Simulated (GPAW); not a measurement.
Records of electronic-structure calculations.

```
Ballistic transport through a Li chain with an H atom bridging one bond, from re
1.0
     9.00000    0.00000    0.00000
     0.00000    9.00000    0.00000
     0.00000    0.00000   35.60000
Li H
12 1
Direct
  0.50000 0.50000 0.04143
  0.50000 0.50000 0.12430
  0.50000 0.50000 0.20716
  0.50000 0.50000 0.29003
  0.50000 0.50000 0.37289
  0.51809 0.50000 0.45369
  0.51809 0.50000 0.54631
  0.50000 0.50000 0.62711
  0.50000 0.50000 0.70997
  0.50000 0.50000 0.79284
  0.50000 0.50000 0.87570
  0.50000 0.50000 0.95857
  0.53551 0.50000 0.50000
# method: GPAW LCAO, PAW setups; Landauer transmission from Green's functions with principal layers (ASE), zero bias (and 2 further levels or steps)
# program: GPAW 26.7.0
# settings of one run: DZP basis, PBE, grid spacing 0.2 Å, smearing width 0.1 eV, energies (-2, 2, 0.025) eV, broadening 0.0001 eV, 1×1×2 SCF mesh, 13 k-points along the leads, period 8.85 Å, temperature 300 K, bias (0.1, 0.2, 0.5, 1, 1.5, 2) V
# cost: 7 runs, 5.6 min in all on 1 thread of Arm Neoverse V1, shared host (the runs of this entry)
# notes: The leads kept an estimated spacing and the cell its length, so the junction may be under some tension or compression. The geometry comes from the orbital basis, which tends to overbind, and kept the symmetry of the start, so a structure of lower symmetry may lie lower. The run had no spin polarisation, so a magnetic state, which chains and small molecules with open shells often have, wasn’t tested. The currents use the zero-bias T(E) throughout, which holds only while the bias is small against the distance to the nearest feature.
# conductance: 0.0178 G₀
# transmission at the Fermi level, mean of the spins: 0.0178
# thermopower: -5.27 μV/K
# open channels of the lead there: 1
```

[Logs are printed without paths, hosts, clocks, repeated set-up lines and the standing remarks that a program may print on its own settings, such as how far it seeks lower states.]

[Hosts, paths, dates, database ids (printed as entryN), source tags and the programs' standing remarks are cut or masked in the printed files.]
